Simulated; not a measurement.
**How the conductance of ZrN/CaO/ZrN changes with thickness**

How fast does the current through ZrN/CaO/ZrN fall with each added layer? Both electrodes are ZrN rock salt(111); the barrier is CaO rock salt(111) (Ca and Ca faces). In the first transport cell, after relaxation, the nearest pair of electrode and barrier is Zr–Ca at 3.64 Å, at a slant, at the lower face and Zr–Ca at 3.64 Å, at a slant, at the upper one. All share a net of side 3.415 Å, which strains the lower electrode by +5.0 % and the barrier by +0.0 %, against typed lattice constants near PBE's. The first steps treat the bulk electrodes alone.

Main program and level: unnamed code; PBE DFT, plane waves, PAW files, in the first sound run; inputs show where later runs differ.

The structure was built from a prototype and need not be the compound's stable phase.

**1. The starting structure**

The structure is trigonal, space group R-3m (No. 166). Conventional cell: a = 3.415 Å, b = 3.415 Å, c = 7.689 Å, α = 90.00°, β = 90.00°, γ = 120.00°. Zr has 6 N at 2.35 Å nearest. N has 6 Zr at 2.35 Å nearest. Farther neighbours and most contacts between anions are not listed.

**2. Layer spacing of the electrode**

The electrode is held to the junction's net and relaxed along the normal; its spacing is used for the ideal lead layers.

The input, input.yaml:

```yaml
crystal:
  lattice:
    - [3.415, 0.0, 0.0]
    - [-1.7075, 2.9574767539, 0.0]
    - [0.0, 0.0, 7.6891320851]
  atoms:
    - { symbol: Zr, position: [0.0, 0.0, 0.0] }
    - { symbol: "N", position: [0.3333333333, 0.6666666667, 0.1666666667] }
    - { symbol: Zr, position: [0.6666666667, 0.3333333333, 0.3333333333] }
    - { symbol: "N", position: [0.0, 0.0, 0.5] }
    - { symbol: Zr, position: [0.3333333333, 0.6666666667, 0.6666666667] }
    - { symbol: "N", position: [0.6666666667, 0.3333333333, 0.8333333333] }
kpoints:
  mp_grid: { grid: [12, 12, 4] }
scf:
  occupations: { method: fermi_dirac, width: 0.1 }
  max_iter: 150
hamiltonian:
  xc: pbe
relax:
  f_tol: 0.01
  max_steps: 40
  cell: { fix: [a, b, angles] }
```

On the command line:

```sh
$ dft run input.yaml --threads 4 --pin off --max-ram 12288MiB --backend cpu --events-out ev --progress --plain --runs-dir out
```

Numbers of over 12 decimals in the logs are rounded to 6 here.

The log of the run:

```text
Engine: dft, x86_64-unknown-linux-gnu
Pseudopotentials: kind: paw
Pseudopotential: Zr, paw, valence charge 12, recommended cutoff 420 eV (normal), Zr.paw
Pseudopotential: N, paw, valence charge 5, recommended cutoff 420 eV (normal), N.paw
Functional definition: PBE
  parameter kappa = 0.804
  parameter beta = 0.066725
  exchange = pbe_x(kappa = kappa, mu = beta*pi^2/3)
  correlation = pbe_c(beta = beta)
Crystal: 6 atoms, lattice volume = 77.659 Å³
Basis set: ecut = 420 eV, 1513 PW (Γ), exchange–correlation on 48×48×108 points (8 copies of the dense FFT grid, shifted against one another)
Bands: 32, of which v1, the nominal top of the filled ones, is band 26 counted from 1 (25 counted from 0)
Symmetry: 36 space group operations
Space group: R-3m (ITA 166), of the structure as read, at distance tolerance 4.3e-5 Å
k-points: 69 of 576
Non-local potential: Zr, projectors of the file, l = 0: 3, l = 1: 2, l = 2: 2, l = 3: 2
Non-local potential: N, projectors of the file, l = 0: 2, l = 1: 2, l = 2: 1
PAW form: soft (Blöchl's): semilocal exchange-correlation on the pseudo side does not see the compensation charge
PAW one-centre angular grid: Zr, 590 points (default); XC on 64 Gauss nodes
PAW one-centre angular grid: N, 110 points (default); XC on 64 Gauss nodes
Initial density: superposition of atomic densities (neutral atoms: chi_scale 0, normalization atom), corrected by the library's trained network
Initial wavefunctions: pseudopotential atomic-orbital guess
Functional: x = pbe(κ = 0.804, μ = 0.219515), c = pbe(β = 0.066725)
SCF iter   1: F=—  HF=-13713.483744 eV  |F-HF|=—  |Δ(HF+E_count)|=         —  Δρ=2.16e-3  dr2=4.90e-3  ethr=1.77e-3  ⟨swp⟩=4.5  Hψ=8400  notcnv=0
preconditioner: auto → Kerker (q_TF=auto, 2.544 Å⁻¹)  [metal: Δε(μ)=0.008 eV  Ē_g=8.629 eV  σ=0.100 eV  W_gap=0.02  n_scr=24 (ndim 8)  ℏωp=21.9 eV  f_vac=0.000  D(μ)=2.06/eV (n_scr^D=10)]
SCF iter   2: F=—  HF=-13713.481109 eV  |F-HF|=—  |Δ(HF+E_count)|=   2.64e-3  Δρ=9.96e-4  dr2=7.11e-4  ethr=9.60e-6  ⟨swp⟩=2.1  Hψ=4230  notcnv=0
SCF iter   3: F=—  HF=-13713.480999 eV  |F-HF|=—  |Δ(HF+E_count)|=   1.10e-4  Δρ=4.50e-4  dr2=1.84e-4  ethr=1.39e-6  ⟨swp⟩=2.4  Hψ=3314  notcnv=0
SCF iter   4: F=—  HF=-13713.480967 eV  |F-HF|=—  |Δ(HF+E_count)|=   3.20e-5  Δρ=9.01e-5  dr2=5.22e-6  ethr=3.60e-7  ⟨swp⟩=3.0  Hψ=4487  notcnv=0
SCF iter   5: F=—  HF=-13713.480964 eV  |F-HF|=—  |Δ(HF+E_count)|=   3.08e-6  Δρ=1.43e-5  dr2=1.41e-7  ethr=1.02e-8  ⟨swp⟩=2.2  Hψ=3789  notcnv=0
SCF iter   6: F=-13713.480964 eV  HF=-13713.480964 eV  |F-HF|=1.17e-9  |Δ(HF+E_count)|=   2.97e-8  Δρ=2.49e-6  dr2=2.55e-9  ethr=1.96e-10  ⟨swp⟩=4.0  Hψ=6672  notcnv=0
SCF 1 converged in 6 iterations: F = -13713.480964 eV  dr2 = 2.55e-9
  greatest PAW one-centre occupation: 0.995 electrons in one spin orbital (limit 2), on the Zr atom at site 4 (counted from 0), in its partial waves of l = 0
relax step   1: F+E_penalty+E_count = -13713.48096400 eV  Δ(F+E_penalty+E_count) = +0.000e0 eV  max|allowed force component| = 1.349e-27 eV/Å  Δτ_max = 0.0000 Å  P = -14.040 GPa  Ω = 77.659 Å³  fix = [a, b, alpha, beta, gamma]  reactions: a -20.449, b -20.449 GPa  (6 SCF iters, dr2 threshold 1.00e-7 eV, accepted)
Crystal: 6 atoms, lattice volume = 76.994 Å³
Basis set: ecut = 420 eV, 1501 PW (Γ), exchange–correlation on 48×48×108 points (8 copies of the dense FFT grid, shifted against one another)
Initial density: handed on by an earlier stage of this run
Initial wavefunctions: those handed on with the density
iter 1 solved again at ethr=1.54e-6 eV; its pass at ethr=3.10e-3 eV (dr2=7.83e-4 eV) is discarded
SCF iter   1: F=—  HF=-13713.481363 eV  |F-HF|=—  |Δ(HF+E_count)|=         —  Δρ=9.99e-4  dr2=7.67e-4  ethr=1.54e-6  ⟨swp⟩=2.2  Hψ=12125  notcnv=0
preconditioner: auto → Kerker (q_TF=auto, 2.547 Å⁻¹)  [metal: Δε(μ)=0.011 eV  Ē_g=17.096 eV  σ=0.100 eV  W_gap=0.03  n_scr=24 (ndim 8)  ℏωp=28.4 eV  f_vac=0.000  D(μ)=2.07/eV (n_scr^D=10)]
SCF iter   2: F=—  HF=-13713.481204 eV  |F-HF|=—  |Δ(HF+E_count)|=   1.59e-4  Δρ=3.10e-4  dr2=5.16e-5  ethr=1.50e-6  ⟨swp⟩=2.0  Hψ=3091  notcnv=0
SCF iter   3: F=—  HF=-13713.481204 eV  |F-HF|=—  |Δ(HF+E_count)|=   5.94e-7  Δρ=1.79e-4  dr2=1.95e-5  ethr=1.01e-7  ⟨swp⟩=1.0  Hψ=2211  notcnv=0
SCF iter   4: F=-13713.481201 eV  HF=-13713.481201 eV  |F-HF|=6.21e-8  |Δ(HF+E_count)|=   3.22e-6  Δρ=2.42e-5  dr2=3.18e-7  ethr=1.18e-9  ⟨swp⟩=2.8  Hψ=8853  notcnv=0
SCF 2 converged in 4 iterations: F = -13713.481201 eV  dr2 = 3.18e-7
relax step   2: F+E_penalty+E_count = -13713.48120115 eV  Δ(F+E_penalty+E_count) = -2.371e-4 eV  max|allowed force component| = 4.519e-26 eV/Å  Δτ_max = 0.0000 Å  P = -12.395 GPa  Ω = 76.994 Å³  energy of the carried Pulay correction = +1.506e-3 eV  fix = [a, b, alpha, beta, gamma]  (4 SCF iters, dr2 threshold 6.00e-7 eV, rejected (line search))
Crystal: 6 atoms, lattice volume = 77.394 Å³
iter 1 solved again at ethr=6.21e-7 eV; its pass at ethr=3.10e-3 eV (dr2=3.17e-4 eV) is discarded
SCF iter   1: F=—  HF=-13713.482638 eV  |F-HF|=—  |Δ(HF+E_count)|=         —  Δρ=6.10e-4  dr2=2.83e-4  ethr=6.21e-7  ⟨swp⟩=2.8  Hψ=11078  notcnv=0
preconditioner: auto → Kerker (q_TF=auto, 2.545 Å⁻¹)  [metal: Δε(μ)=0.009 eV  Ē_g=17.067 eV  σ=0.100 eV  W_gap=0.02  n_scr=24 (ndim 8)  ℏωp=28.3 eV  f_vac=0.000  D(μ)=2.07/eV (n_scr^D=10)]
SCF iter   2: F=—  HF=-13713.482578 eV  |F-HF|=—  |Δ(HF+E_count)|=   6.02e-5  Δρ=1.87e-4  dr2=1.73e-5  ethr=5.56e-7  ⟨swp⟩=2.0  Hψ=3098  notcnv=0
SCF iter   3: F=—  HF=-13713.482580 eV  |F-HF|=—  |Δ(HF+E_count)|=   2.61e-6  Δρ=1.07e-4  dr2=6.43e-6  ethr=3.40e-8  ⟨swp⟩=1.0  Hψ=2211  notcnv=0
SCF iter   4: F=—  HF=-13713.482580 eV  |F-HF|=—  |Δ(HF+E_count)|=   2.30e-7  Δρ=1.36e-5  dr2=1.06e-7  ethr=1.26e-8  ⟨swp⟩=3.0  Hψ=4201  notcnv=0
SCF iter   5: F=—  HF=-13713.482579 eV  |F-HF|=—  |Δ(HF+E_count)|=   5.37e-7  Δρ=2.20e-6  dr2=2.82e-9  ethr=2.08e-10  ⟨swp⟩=1.1  Hψ=2266  notcnv=0
SCF iter   6: F=—  HF=-13713.482579 eV  |F-HF|=—  |Δ(HF+E_count)|=   1.24e-9  Δρ=5.43e-7  dr2=1.41e-10  ethr=5.52e-12  ⟨swp⟩=2.7  Hψ=4130  notcnv=0
SCF iter   7: F=-13713.482579 eV  HF=-13713.482579 eV  |F-HF|=0.00e0  |Δ(HF+E_count)|=  9.46e-11  Δρ=6.05e-8  dr2=2.01e-12  ethr=1.00e-12  ⟨swp⟩=4.0  Hψ=6860  notcnv=0
SCF 3 converged in 7 iterations: F = -13713.482579 eV  dr2 = 2.01e-12
relax step   3: F+E_penalty+E_count = -13713.48257939 eV  Δ(F+E_penalty+E_count) = -1.615e-3 eV  max|allowed force component| = 1.325e-28 eV/Å  Δτ_max = 0.0000 Å  P = -13.393 GPa  Ω = 77.394 Å³  energy of the carried Pulay correction = +5.985e-4 eV  fix = [a, b, alpha, beta, gamma]  reactions: a -20.085, b -20.085 GPa  (7 SCF iters, accepted)
Initial wavefunctions: pseudopotential atomic-orbital guess (no wavefunctions were taken with the density)
iter 1 solved again at ethr=2.42e-8 eV; its pass at ethr=3.10e-3 eV (dr2=1.24e-5 eV) is discarded
SCF iter   1: F=—  HF=-13713.481982 eV  |F-HF|=—  |Δ(HF+E_count)|=         —  Δρ=2.03e-5  dr2=4.62e-8  ethr=2.42e-8  ⟨swp⟩=3.2  Hψ=15029  notcnv=0
preconditioner: auto → Kerker (q_TF=auto, 2.545 Å⁻¹)  [metal: Δε(μ)=0.011 eV  Ē_g=17.068 eV  σ=0.100 eV  W_gap=0.03  n_scr=24 (ndim 8)  ℏωp=28.3 eV  f_vac=0.000  D(μ)=2.07/eV (n_scr^D=10)]
SCF iter   2: F=—  HF=-13713.481986 eV  |F-HF|=—  |Δ(HF+E_count)|=   4.35e-6  Δρ=1.07e-5  dr2=1.24e-8  ethr=9.06e-11  ⟨swp⟩=2.0  Hψ=3168  notcnv=0
SCF iter   3: F=—  HF=-13713.481986 eV  |F-HF|=—  |Δ(HF+E_count)|=   3.68e-8  Δρ=4.12e-6  dr2=1.44e-9  ethr=2.44e-11  ⟨swp⟩=2.0  Hψ=2948  notcnv=0
SCF iter   4: F=-13713.481986 eV  HF=-13713.481986 eV  |F-HF|=0.00e0  |Δ(HF+E_count)|=   6.63e-9  Δρ=1.55e-7  dr2=9.92e-12  ethr=1.00e-12  ⟨swp⟩=3.0  Hψ=8598  notcnv=0
SCF 4 converged in 4 iterations: F = -13713.481986 eV  dr2 = 9.92e-12
relax step   4: F+E_penalty+E_count = -13713.48198618 eV  Δ(F+E_penalty+E_count) = +5.932e-4 eV  max|allowed force component| = 4.873e-28 eV/Å  Δτ_max = 0.0000 Å  P = -13.405 GPa  Ω = 77.394 Å³  fix = [a, b, alpha, beta, gamma]  reactions: a -20.093, b -20.093 GPa  stress off target by 2.95e-2 GPa on what of the cell is left free  SCF on the basis re-selected at this cell (its energy is not comparable with the rows above)  (4 SCF iters)
basis re-selected at this cell: Δ(F+E_penalty+E_count) = +5.932e-4 eV, ΔP = -0.012 GPa vs the last step (what re-selecting the basis moved, of the pressure what is left beyond the Pulay correction that the steps carried, after the strain that the cell walked since its last selection, with what the two solves' SCF thresholds leave and, on support functions, any second-order correction that the steps lacked; it is no m [...]
SCF converged after 4 iterations
Free energy (F): -13713.481986 eV
Harris-Foulkes:  -13713.481986 eV  (|F-HF|=0.00e0)
Internal energy: -13713.413705 eV  (E = F + TS)
E sigma→0 (E₀):  -13713.447846 eV
Entropy (-TS):   -0.068281 eV (-11.380 meV/atom)
Fermi energy:    16.379261 eV
--- Per-component energies (eV) ---
  E_band       = -140.397520
  E_kinetic    = 1388.480307
  E_local      = -1984.301897  (includes V_loc(G=0)·N_el)
  E_nonlocal   = 369.218146
  E_hartree    = 593.250272
  E_xc         = -668.527468
  E_vxc        = -806.476241  (∫ρ·V_xc dr)
  E_paw        = -9240.339350  (= ΣΔE_a)
  E_vpaw       = -293.818669  (= ΣTr[D̂ρ^β])
  E_aug_tail   = 0.000348  (compensation charges beyond the density's cutoff)
  E_ewald      = -4171.194064
  E_smearing   = -0.068281  (= −TS)
  E_closure    = 0.000000  (closes the sum)
  Σ components = -13713.481986   (vs F -13713.481986, Δ=0.00e0)
--- Forces (eV/Å), atoms counted from 1 ---
  atom   1  Zr     0.00000000    -0.00000000     0.00000000
  atom   2  N      0.00000000     0.00000000     0.00000000
  atom   3  Zr    -0.00000000     0.00000000     0.00000000
  atom   4  N      0.00000000    -0.00000000     0.00000000
  atom   5  Zr     0.00000000     0.00000000     0.00000000
  atom   6  N      0.00000000    -0.00000000     0.00000000
  max |Σ_I F_I| component: 6.52e-28 eV/Å
--- Stress (GPa, compression-positive) ---
      -20.092617       0.000000       0.000000
        0.000000     -20.092617      -0.000000
        0.000000      -0.000000      -0.029523
  P = ⅓ Tr σ = -13.4049 GPa (-134.049 kbar)
--- Relaxed structure (3 steps of the walk, 2 accepted, 1 SCFs on fresh bases) ---
  F+E_penalty+E_count = -13713.48198618 eV   max|allowed force component| = 4.873e-28 eV/Å   (the final SCF, on the basis selected at the relaxed cell)
  cell:  # Å, volume = 77.3938 Å³
    - [3.415000, 0, 0]
    - [-1.707500, 2.957477, 0]
    - [0, 0, 7.662916]
  atoms:
    - { symbol: Zr, position: [0, 0, 0] }
    - { symbol: N, position: [0.333333, 0.666667, 0.166667] }
    - { symbol: Zr, position: [0.666667, 0.333333, 0.333333] }
    - { symbol: N, position: [0, 0, 0.5] }
    - { symbol: Zr, position: [0.333333, 0.666667, 0.666667] }
    - { symbol: N, position: [0.666667, 0.333333, 0.833333] }
```

The job ended after 16 s (4 threads of Intel Xeon Platinum 8259CL at 2.50GHz (Skylake/Cascade Lake), shared host; peak memory 0.56 GiB).

This run has no spin polarisation although its electron count is odd.

Step by step:

```
step  energy less that of the first step (eV)  largest force component (eV/Å)  pressure (GPa)  volume (Å³)
   1                                   0.0000                          0.0000          -14.04        77.66
   2                                  -0.0002                          0.0000          -12.39        76.99
   3                                  -0.0016                          0.0000          -13.39        77.39
  4*                                  -0.0010                          0.0000          -13.40        77.39
```

Relaxation steps marked * repeat the geometry before them on a plane-wave basis chosen anew for their cell, so energy and pressure can jump there. Relaxation step 2 was tried and not accepted.

Forces are held to the 36 operations that the run works with; a distortion that breaks them can't arise in this run.

```
conventional cell, symmetrised  before  after  change
                         a (Å)   3.415  3.415  -0.0 %
                         b (Å)   3.415  3.415  -0.0 %
                         c (Å)   7.689  7.663  -0.3 %
              volume (Å³/atom)   12.94  12.90  -0.3 %
```

The relaxed structure:

```xyz
6
Lattice="3.4150 0.0000 0.0000 -1.7075 2.9575 0.0000 0.0000 0.0000 7.6629" Properties=species:S:1:pos:R:3 pbc="T T T"
Zr    0.0000    0.0000    0.0000
N     0.0000    1.9717    1.2772
Zr    1.7075    0.9858    2.5543
N     0.0000    0.0000    3.8315
Zr    0.0000    1.9717    5.1086
N     1.7075    0.9858    6.3858
```

Numbers from this step:

```yaml
free_energy: -13713.4820 eV
fermi_energy: 16.38 eV
pressure: -13.40 GPa
```

(Continued in part 2 of 7.)

[Logs are printed without paths, hosts, clocks, repeated set-up lines and the standing remarks that a program may print on its own settings, such as how far it seeks lower states.]

[Hosts, paths, dates, database ids (printed as entryN), source tags and the programs' standing remarks are cut or masked in the printed files.]
